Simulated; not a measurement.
```
! title: Blue phosphorene bilayer (AA) in a perpendicular field
! method: plane-wave DFT, LDA, built-in PAW (and 1 further level or step)
! program: unnamed code
! settings of one run: cutoff 420 eV, 18×18×1 k-mesh, smearing width 0.05 eV, 2 layers, stack blue phosphorene bilayer (AA)
! cost: 8 runs, 3.9 min in all on 2 threads of Arm Neoverse N1, shared host (the runs of this entry)
! notes: The program’s warnings: xc potential rough in thin density. Semilocal functionals give gaps that are too small, and excitons are not included.
! gap without field: 0.794 eV
! ionisation energy, upper face: 5.71 eV
! electron affinity, upper face: 4.91 eV
! equivalent conductor thickness, atoms held: 7.62 Å
CELL_PARAMETERS angstrom
3.22101 0.00000 0.00000
-1.61050 2.78947 0.00000
0.00000 0.00000 23.60886
ATOMIC_POSITIONS crystal
P 0.66667 0.33333 0.38121
P 0.33333 0.66667 0.43378
P 0.66667 0.33333 0.56622
P 0.33333 0.66667 0.61879
```

[Logs are printed without paths, hosts, clocks, repeated set-up lines and the standing remarks that a program may print on its own settings, such as how far it seeks lower states.]

[Hosts, paths, dates, database ids (printed as entryN), source tags and the programs' standing remarks are cut or masked in the printed files.]

[Maps of the electrostatic potential energy from the program leave out the sawtooth potential of an applied field or a dipole correction, so their vacuum need not be flat; planar profiles and work functions include it.]
